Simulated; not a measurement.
# The MXene Zr3N2 with F ends: bands and core levels, part 2 of 4

What would XPS and angle-resolved spectra of the MXene Zr3N2 with F ends look like?

DFT, PBE, plane-wave PAW, default files, scalar-relativistic.

So far: Starting point; Relaxing the atoms.

### 3. Bands by layer

The main run: bands along the zone's path, each state's share in the top and middle regions, the DOS and the planar potential.

The input, input.yaml:

```yaml
crystal:
  lattice:
    - [3.2412786765, 0.0, 0.0]
    - [-1.6206393383, 2.8070296746, 0.0]
    - [0.0, 0.0, 22.3]
  atoms:
    - { symbol: F, position: [0.6666666667, 0.3333333333, 0.6756547391] }
    - { symbol: Zr, position: [0.3333333333, 0.6666666667, 0.6146369703] }
    - { symbol: "N", position: [0.0, 0.0, 0.5608750038] }
    - { symbol: Zr, position: [0.6666666667, 0.3333333333, 0.5] }
    - { symbol: "N", position: [0.3333333333, 0.6666666667, 0.4391249962] }
    - { symbol: Zr, position: [0.0, 0.0, 0.3853630297] }
    - { symbol: F, position: [0.6666666667, 0.3333333333, 0.3243452609] }
kpoints:
  mp_grid: { grid: [12, 12, 1] }
scf:
  occupations: { method: fermi_dirac, width: 0.05 }
  n_extra_bands: 8
hamiltonian:
  xc: pbe
  pseudopotentials: { kind: paw }
output:
  forces: true
  write_potential: true
  volumetric_format: []
  efg: { contact_densities: true }
  dos:
    projected: true
    de: 0.05
    e_range: [-30, 12]
    method: { smearing: { sigma: 0.15, scheme: gaussian } }
  eigenstates:
    kpoints:
      - [0.33333333, 0.33333333, 0.0]
      - [0.31666667, 0.31666667, 0.0]
      - [0.3, 0.3, 0.0]
      - [0.28333333, 0.28333333, 0.0]
      - [0.26666667, 0.26666667, 0.0]
      - [0.25, 0.25, 0.0]
      # [... 40 more points ...]
      - [0.36666667, 0.26666667, 0.0]
      - [0.35, 0.3, 0.0]
    e_range: [-8.0, 4.0]
    unfold:
      supercell_matrix: [[1, 0, 0], [0, 1, 0], [0, 0, 1]]
      layers:
        axis: 3
        edges: [0.156951, 0.431614, 0.473094, 0.526906, 0.568386, 0.843049]
```

Run with:

```sh
> dft run input.yaml --threads 4 --pin off --max-ram 6144MiB --backend cpu --events-out ev --progress --plain --runs-dir out
```

Numbers of over 12 decimals in the logs are rounded to 6 here.

Output:

```text
[...]
Zr: output.efg is read without spin–orbit coupling, which moves field gradients at and beside such atoms by some per cent and up to a factor of two; PAW files take it under magnetization.noncollinear and magnetization.spin_orbit
[...]
Crystal: 7 atoms, lattice volume = 202.894 Å³
Basis set: ecut = 420 eV, 4011 PW (Γ), exchange–correlation on 48×48×300 points (8 copies of the dense FFT grid, shifted against one another)
Bands: 38, of which v1, the nominal top of the filled ones, is band 30 counted from 1 (29 counted from 0)
Symmetry: 12 space group operations
[...]
k-points: 19 of 144
[...]
SCF iter   1: F=—  HF=-14946.240607 eV  |F-HF|=—  |Δ(HF+E_count)|=         —  Δρ=3.98e-3  dr2=1.50e-1  ethr=1.77e-3  ⟨swp⟩=7.7  Hψ=3406  notcnv=0  defer=6
[...]
SCF iter   8: F=-14946.223353 eV  HF=-14946.223353 eV  |F-HF|=2.88e-8  |Δ(HF+E_count)|=   8.76e-8  Δρ=1.93e-6  dr2=6.23e-9  ethr=1.67e-10  ⟨swp⟩=11.3  Hψ=5359  notcnv=0
SCF 1 converged in 8 iterations: F = -14946.223353 eV  dr2 = 6.23e-9
[...]
NSCF: frozen V_eff on 48 k-points
[...]
SCF converged after 8 iterations
Free energy (F): -14946.223353 eV
[...]
Internal energy: -14946.208778 eV  (E = F + TS)
E sigma→0 (E₀):  -14946.216065 eV
Entropy (-TS):   -0.014575 eV (-2.082 meV/atom)
Fermi energy:    4.594186 eV
[...]
--- Forces (eV/Å), atoms counted from 1 ---
  atom   1  F      0.00000000    -0.00000000     0.00020447
  atom   2  Zr     0.00000000     0.00000000     0.00023607
  atom   3  N      0.00000000    -0.00000000    -0.00015778
  atom   4  Zr     0.00000000    -0.00000000     0.00000000
  atom   5  N     -0.00000000     0.00000000     0.00015778
  atom   6  Zr    -0.00000000    -0.00000000    -0.00023607
  atom   7  F     -0.00000000     0.00000000    -0.00020447
  max |Σ_I F_I| component: 9.25e-18 eV/Å
--- PAW observables at the nuclei: V_zz in 10²¹ V/m², potentials from the cell's mean, atoms counted from 1 ---
  atom   1  F  V_zz =    -1.044977   η = 0.0000   by run symmetry: allowed
            electrostatic potential = -732.854741 V   contact ρ = 3127.665805 e/Å³
  atom   2  Zr V_zz =    +2.963788   η = 0.0000   by run symmetry: allowed
            electrostatic potential = -5916.410258 V   contact ρ = 490510.809200 e/Å³
  atom   3  N  V_zz =    +0.137576   η = 0.0000   by run symmetry: allowed
            electrostatic potential = -509.219262 V   contact ρ = 1414.776735 e/Å³
  atom   4  Zr V_zz =    -0.067710   η = 0.0000   by run symmetry: allowed
            electrostatic potential = -5917.019887 V   contact ρ = 490511.838781 e/Å³
  atom   5  N  V_zz =    +0.137576   η = 0.0000   by run symmetry: allowed
            electrostatic potential = -509.219262 V   contact ρ = 1414.776735 e/Å³
  atom   6  Zr V_zz =    +2.963788   η = 0.0000   by run symmetry: allowed
            electrostatic potential = -5916.410258 V   contact ρ = 490510.809200 e/Å³
  atom   7  F  V_zz =    -1.044977   η = 0.0000   by run symmetry: allowed
            electrostatic potential = -732.854741 V   contact ρ = 3127.665805 e/Å³
--- Band table (eV; the first three rows and the last of 19) ---
  k-point 0: bands = [... 26 lower, 0.2542, 0.2542, 4.1117, 4.1272, 4.1272, 5.1981, 5.2958, 5.2958, ... 4 higher]
  k-point 1: bands = [... 26 lower, 0.0293, 0.2008, 3.7692, 4.1830, 4.2828, 5.0644, 5.3749, 5.3848, ... 4 higher]
  k-point 2: bands = [... 26 lower, -0.2233, 0.0946, 3.0827, 4.3143, 4.7297, 4.8834, 5.3674, 5.6768, ... 4 higher]
  k-point 18: bands = [... 26 lower, -0.6566, -0.6566, 4.6578, 4.6578, 4.8628, 5.5085, 5.7427, 5.7427, ... 4 higher]
```

Wall time 7.6 s (4 threads of Arm Neoverse V2, shared host); peak memory 0.69 GiB.

Numbers from this step:

| Item | Value |
| --- | --- |
| zero of energy | Fermi level |
| share of occupied states in no projected shell | 0.0039 of the occupied states in the window |
| DOS at the Fermi level | 1.858 states/eV/cell |

A(k,E), total over k along the path and E. Zero: Fermi level.

Ten even steps from '0' (0.1 eV⁻¹) to '9' (7.0 eV⁻¹), each cell a mean:
```
121000132456674322243322234431
530000022221222232422000001325
343222224457775433220000000143
412222333421112353100000000135
330001000022223432100000001102
014200000245653100122222220010
000343234310001100000000000010
000001221000000110000000000100
000000000000000011000000001000
000000000000000000200000001000
000000000000000000012000110000
000000000000000000000222100000
000000000000000000000000000000
000000000001110000000000000000
000000012355455433222222310000
122334565432223443333333344321
899987544344444345555555566888
433222222211111222223222223334
110111111110001111110000000011
222222111122222112222222222222
111111111111111111111111111111
789999889999999998888999999887
```
Columns: k along the path (Å⁻¹) from 0 to 3.06; rows upwards: E (eV) from -7.7 to 1.71.

A(k,E), top over k along the path and E. Zero: Fermi level.

Ten even steps from '_' (0.02 eV⁻¹) to '@' (3.37 eV⁻¹), each cell a mean:
```
..::..______..::::--==++==++--::..::::----::......::------..
==::__________..::::..........::::::--::..__________..::::==
::--::::::......----==******==--::::....______________..--::
::..::::::::::------::........::--::..________________..::--
::::________________........::::::::..______________....__..
__..::..__________..::::--::..________..............________
______::::::....::..________________________________________
__________......____________________________________________
____________________________________________________________
____________________________________..______________________
____________________________________________________________
__________________________________________......____________
____________________________________________________________
____________________________________________________________
________________....::::::::::::..................__________
__........::::--::::..........::::::..............::::....__
------------::::..................::::::::::::::::::::------
....................__________..............................
________________....__________....__________________________
............................................................
......____..................................................
##%%@@@@@@@@%%%%@@@@@@@@@@@@@@@@@@%%%%%%%%@@@@@@@@@@@@%%%%##
```
Columns: k along the path (Å⁻¹) from 0 to 3.06; rows upwards: E (eV) from -7.7 to 1.71.

A(k,E), middle over k along the path and E. Zero: Fermi level.

Ten even steps from '_' (0.01 eV⁻¹) to '@' (1.24 eV⁻¹), each cell a mean:
```
__....______....::--====++++--::......--::::::::::::--..____
....__________....________________..--::..__________..::..__
....____________--................----..______________..--..
==____________....--..________::++--..__________________..++
--==______________..--======++++::________________________::
__::++::__________::**@@@@@@++..________________________..__
______==++==----++++::______::::________________________..__
__________::----..____________..::____________________..____
________________________________..::________________..______
__________________________________..--..__________....______
______________________________________----..____..::________
________________________________________..::----::__________
____________________________________________________________
____________________________________________________________
__________________....______....____________......__________
..::::::::::----::........................::::::::------::..
####****++==--::::::----------::::----==------------==****##
::::::::::::::::::......__......::::::::::::::::::::::::::::
____________..........______..........______________________
______................::::::::........................______
____________________________________________________________
____________________________________________________________
```
Columns: k along the path (Å⁻¹) from 0 to 3.06; rows upwards: E (eV) from -7.7 to 1.71.

Peaks of A(k,E) at the labelled points: for each region the eleven nearest the zero at most, each over 6 % of that point's highest, less those above the energy where the solved bands run out; weight and spread sum the levels within three half widths or 0.3 eV, so near peaks share levels. Peaks of the spectral function, the first 40 of 64 rows:

| point | weight on | E (eV) | A (1/eV) | weight near the peak | rms spread of levels (eV) |
| --- | --- | --- | --- | --- | --- |
| K | total | -7.5 | 7.286 | 4 | 0.127 |
| K | total | -6.56 | 3.41 | 1 | 0 |
| K | total | -5.62 | 7.36 | 3 | 0.112 |
| K | total | -5.26 | 8.05 | 3 | 0.063 |
| K | total | 0.06 | 7.068 | 3 | 0.097 |
| K | total | 0.24 | 4.656 | 3 | 0.097 |
| K | total | 0.92 | 4.382 | 3 | 0.11 |
| K | total | 1.14 | 6.971 | 3 | 0.11 |
| K | top | -7.5 | 3.595 | 1.96 | 0.127 |
| K | top | -6.56 | 0.749 | 0.211 | 0 |
| K | top | -5.62 | 1.227 | 0.548 | 0.117 |
| K | top | -5.26 | 1.816 | 0.692 | 0.064 |
| K | top | 0.06 | 2.168 | 0.921 | 0.097 |
| K | top | 0.24 | 1.456 | 0.921 | 0.097 |
| K | top | 0.92 | 1.896 | 1.278 | 0.112 |
| K | top | 1.14 | 2.901 | 1.278 | 0.112 |
| K | middle | -6.56 | 0.163 | 0.046 | 0 |
| K | middle | -5.62 | 0.829 | 0.263 | 0.085 |
| K | middle | -5.26 | 1.525 | 0.491 | 0.037 |
| K | middle | 0.06 | 1.468 | 0.567 | 0.086 |
| K | middle | 1.14 | 0.224 | 0.066 | 0.059 |
| Γ | total | -7.52 | 12.56 | 4 | 0.016 |
| Γ | total | -6.6 | 3.426 | 1 | 0 |
| Γ | total | -5.46 | 6.56 | 2 | 0 |
| Γ | total | -4.82 | 3.635 | 1 | 0 |
| Γ | total | -4.34 | 6.582 | 2 | 0 |
| Γ | total | -0.48 | 9.554 | 3 | 0.007 |
| Γ | total | 0.68 | 8.331 | 3 | 0.046 |
| Γ | total | 1.36 | 4.056 | 1 | 0 |
| Γ | top | -7.52 | 6.088 | 1.944 | 0.016 |
| Γ | top | -6.6 | 1.144 | 0.329 | 0 |
| Γ | top | -5.46 | 1.225 | 0.365 | 0 |
| Γ | top | -4.82 | 1.078 | 0.305 | 0 |
| Γ | top | -4.34 | 1.62 | 0.489 | 0 |
| Γ | top | -0.48 | 2.327 | 0.726 | 0.007 |
| Γ | top | 0.7 | 3.515 | 1.247 | 0.044 |
| Γ | top | 1.36 | 1.595 | 0.412 | 0 |
| Γ | middle | -6.6 | 0.624 | 0.193 | 0 |
| Γ | middle | -5.46 | 0.941 | 0.292 | 0 |
| Γ | middle | -4.82 | 0.27 | 0.075 | 0 |

The DOS has structure finer than the step of the table below, so its rows give means over 1 eV, whole bins alone (the curve runs from -30.0 to 1.43 eV). Peaks (eV: height): total -28.3: 12.9, -27.6: 12.5, -25.6: 14.3, -7.6: 22.2; F 2p -7.6: 19.2; Zr 4d -5.5: 3.38, -0.5: 2.40, 0.2: 3.36, 0.8: 3.07; N 2p -6.6: 2.81, -5.5: 7.75; Zr 5s -15.6: 0.414, -15.2: 0.378, -7.7: 0.422, -6.6: 0.512.

DOS against E, zero at the Fermi level; means over each step; 7 of 9 lines; values in states/eV/cell:

| E (eV) | total | F 2p | Zr 4d | N 2p | Zr 5s | Zr 5p | N 2s |
| --- | --- | --- | --- | --- | --- | --- | --- |
| -29 | 4.40 | 0.0234 | 0.0623 | 0.0522 | 0.0629 | 0 | 0.0584 |
| -28 | 11.6 | 0.0320 | 0.0948 | 0.142 | 0.0699 | 0 | 0.0469 |
| -27 | 2.03 | 5.8e-4 | 0.00970 | 0.0171 | 0.00465 | 0 | 0.00147 |
| -26 | 2.85 | 0.00123 | 0.0966 | 0.00223 | 0.0597 | 0.372 | 8.7e-4 |
| -25 | 1.15 | 4.8e-4 | 0.0395 | 9.0e-4 | 0.0219 | 0.151 | 3.1e-4 |
| -24 | 0 | 0 | 0 | 0 | 0 | 0 | 0 |
| -23 | 0 | 0 | 0 | 0 | 0 | 0 | 0 |
| -22 | 0 | 0 | 0 | 0 | 0 | 0 | 0 |
| -21 | 0 | 0 | 0 | 0 | 0 | 0 | 0 |
| -20 | 0 | 0 | 0 | 0 | 0 | 0 | 0 |
| -19 | 0 | 0 | 0 | 0 | 0 | 0 | 0 |
| -18 | 0 | 0 | 0 | 0 | 0 | 0 | 0 |
| -17 | 0 | 0 | 0 | 0 | 8.0e-7 | 0 | 0 |
| -16 | 1.40 | 0.00114 | 0.240 | 7.6e-4 | 0.188 | 0.0581 | 0.905 |
| -15 | 2.60 | 0.00238 | 0.416 | 0.00208 | 0.170 | 0.139 | 1.86 |
| -14 | 0 | 0 | 0 | 0 | 0 | 0 | 8.4e-6 |
| -13 | 0 | 0 | 0 | 0 | 0 | 0 | 0 |
| -12 | 0 | 0 | 0 | 0 | 0 | 0 | 0 |
| -11 | 0 | 0 | 0 | 0 | 0 | 0 | 0 |
| -10 | 0 | 0 | 0 | 0 | 0 | 0 | 0 |
| -9 | 0.0850 | 0.0582 | 0.0138 | 0.00676 | 0.00561 | 2.1e-4 | 1.2e-4 |
| -8 | 9.80 | 8.07 | 0.982 | 0.343 | 0.253 | 0.0518 | 0.0289 |
| -7 | 3.40 | 2.10 | 0.470 | 0.635 | 0.122 | 0.0340 | 0.0156 |
| -6 | 3.45 | 0.326 | 0.871 | 2.02 | 0.126 | 0.0652 | 0.0137 |
| -5 | 6.87 | 0.347 | 1.81 | 4.38 | 0.0720 | 0.172 | 0.0196 |
| -4 | 0.395 | 0.0216 | 0.0821 | 0.280 | 7.0e-4 | 0.00624 | 2.3e-4 |
| -3 | 0.509 | 0.0227 | 0.452 | 0.0291 | 1.9e-4 | 4.1e-4 | 6.0e-5 |
| -2 | 0.878 | 0.0386 | 0.753 | 0.0717 | 0.00142 | 3.2e-4 | 5.4e-4 |
| -1 | 1.56 | 0.0594 | 1.28 | 0.173 | 0.0127 | 0.00135 | 0.00306 |
| 0 | 2.63 | 0.112 | 2.18 | 0.254 | 0.0213 | 0.00278 | 0.00422 |

Simulated valence spectra by photon energy, shown to 13 eV, since a deeper line would dwarf them at some energies; the 100 % can be that line's tail at the edge; this run's widths, added to any smearing of the DOS itself: Gaussian 0.1 eV, Lorentzian 0.1 eV plus 0.05 an eV of depth. Intensity against binding energy, zero at the Fermi level; values in % of the maximum within 13 eV:

| binding energy (eV) | 21.2 eV | 150 eV | 1486.7 eV | 5950 eV | 8047.8 eV |
| --- | --- | --- | --- | --- | --- |
| -1 | 0.862 | 0.321 | 1.72 | 3.66 | 4.10 |
| 0 | 16.3 | 3.24 | 22.7 | 25.4 | 23.7 |
| 1 | 26.4 | 5.03 | 36.9 | 40.2 | 37.0 |
| 2 | 18.4 | 3.71 | 25.6 | 28.5 | 26.3 |
| 3 | 11.5 | 2.59 | 15.9 | 18.8 | 17.9 |
| 4 | 8.72 | 2.89 | 8.11 | 11.3 | 11.6 |
| 5 | 76.0 | 21.1 | 60.7 | 68.2 | 65.7 |
| 6 | 31.0 | 11.5 | 27.2 | 35.3 | 36.8 |
| 7 | 29.5 | 24.1 | 30.1 | 36.0 | 37.8 |
| 8 | 69.3 | 69.3 | 73.5 | 78.4 | 80.3 |
| 9 | 8.17 | 7.72 | 10.3 | 15.3 | 16.7 |
| 10 | 2.43 | 2.29 | 4.65 | 10.0 | 11.5 |
| 11 | 1.22 | 1.25 | 3.89 | 10.0 | 11.7 |
| 12 | - | 0.940 | 4.17 | 11.5 | 13.5 |

Maxima picked by a test of local sharpness, so broad peaks and shoulders can be missing; peaks within 0.45 eV of a curve's cut are left out. Valence peaks, by row:

| photon energy (eV) | binding energy (eV) | height (% of the maximum within 13 eV) | main shell | its share (%) |
| --- | --- | --- | --- | --- |
| 21.2 | 7.65 | 96.38 | F 2p | 74.5 |
| 21.2 | 6.55 | 38.73 | Zr 4d | 38.29 |
| 21.2 | 5.4 | 100 | N 2p | 51.25 |
| 21.2 | 2.75 | 16.23 | Zr 4d | 88.2 |
| 21.2 | 2.1 | 18.81 | Zr 4d | 89.8 |
| 21.2 | 1.65 | 20.67 | Zr 4d | 91.5 |
| 21.2 | 0.5 | 50.63 | Zr 4d | 90.22 |
| 150 | 28.15 | 24.01 | Zr 4p | 85.38 |
| 150 | 25.6 | 19.78 | F 2s | 85.94 |
| 150 | 15.35 | 11.36 | N 2s | 84.33 |
| 150 | 7.6 | 100 | F 2p | 94.8 |
| 150 | 5.45 | 27.99 | N 2p | 51.4 |
| 150 | 0.5 | 9.547 | Zr 4d | 72.78 |
| 1487 | 28.1 | 685.5 | Zr 4p | 97.18 |
| 1487 | 15.35 | 62.34 | N 2s | 70.28 |
| 1487 | 7.65 | 100 | F 2p | 62.68 |
| 1487 | 6.55 | 36.84 | Zr 4d | 58.49 |
| 1487 | 5.45 | 80.53 | Zr 4d | 79.02 |
| 1487 | 2.75 | 22.63 | Zr 4d | 92.15 |
| 1487 | 2.1 | 26.32 | Zr 4d | 93.4 |
| 1487 | 1.65 | 29.18 | Zr 4d | 94.24 |
| 1487 | 0.5 | 68.73 | Zr 4d | 95.51 |
| 5950 | 28.05 | 2706 | Zr 4p | 98.39 |
| 5950 | 15.35 | 129.6 | N 2s | 66.85 |
| 5950 | 7.65 | 100 | F 2p | 39.68 |
| 5950 | 6.55 | 53.44 | Zr 4d | 41.01 |
| 5950 | 5.45 | 91.78 | Zr 4d | 70.64 |
| 5950 | 2.75 | 25.52 | Zr 4d | 83.15 |
| 5950 | 2.1 | 29.17 | Zr 4d | 85.73 |
| 5950 | 1.65 | 32.07 | Zr 4d | 87.26 |
| 5950 | 0.5 | 73.9 | Zr 4d | 90.13 |
| 8048 | 28.05 | 3260 | Zr 4p | 98.46 |
| 8048 | 15.35 | 146.8 | N 2s | 65.06 |
| 8048 | 7.65 | 100 | F 2p | 33.72 |
| 8048 | 6.55 | 59.18 | Zr 5s | 42.69 |
| 8048 | 5.45 | 89.47 | Zr 4d | 63.96 |
| 8048 | 2.75 | 23.79 | Zr 4d | 78.76 |
| 8048 | 2.1 | 26.97 | Zr 4d | 81.86 |
| 8048 | 1.65 | 29.52 | Zr 4d | 83.68 |
| 8048 | 0.5 | 67.78 | Zr 4d | 86.71 |

From the Fermi level. The planar mean, electrostatic potential by z:

| z (Å) | planar mean, electrostatic potential (eV) |
| --- | --- |
| 0 | 3.60 |
| 1 | 3.60 |
| 2 | 3.60 |
| 3 | 3.60 |
| 4 | 3.61 |
| 5 | 3.60 |
| 6 | 3.44 |
| 7 | -4.16 |
| 8 | -11.1 |
| 9 | -14.7 |
| 10 | -8.62 |
| 11 | -18.1 |
| 12 | -7.54 |
| 13 | -10.4 |
| 14 | -17.1 |
| 15 | -6.74 |
| 16 | 3.07 |
| 17 | 3.59 |
| 18 | 3.60 |
| 19 | 3.60 |
| 20 | 3.60 |
| 21 | 3.61 |
| 22 | 3.60 |

(Part 2 of 4 ends here.)

[Logs are printed without paths, hosts, clocks, repeated set-up lines and the standing remarks that a program may print on its own settings, such as how far it seeks lower states.]

[Hosts, paths, dates, database ids (printed as entryN), source tags and the programs' standing remarks are cut or masked in the printed files.]

[Maps of the electrostatic potential energy from the program leave out the sawtooth potential of an applied field or a dipole correction, so their vacuum need not be flat; work functions include it.]
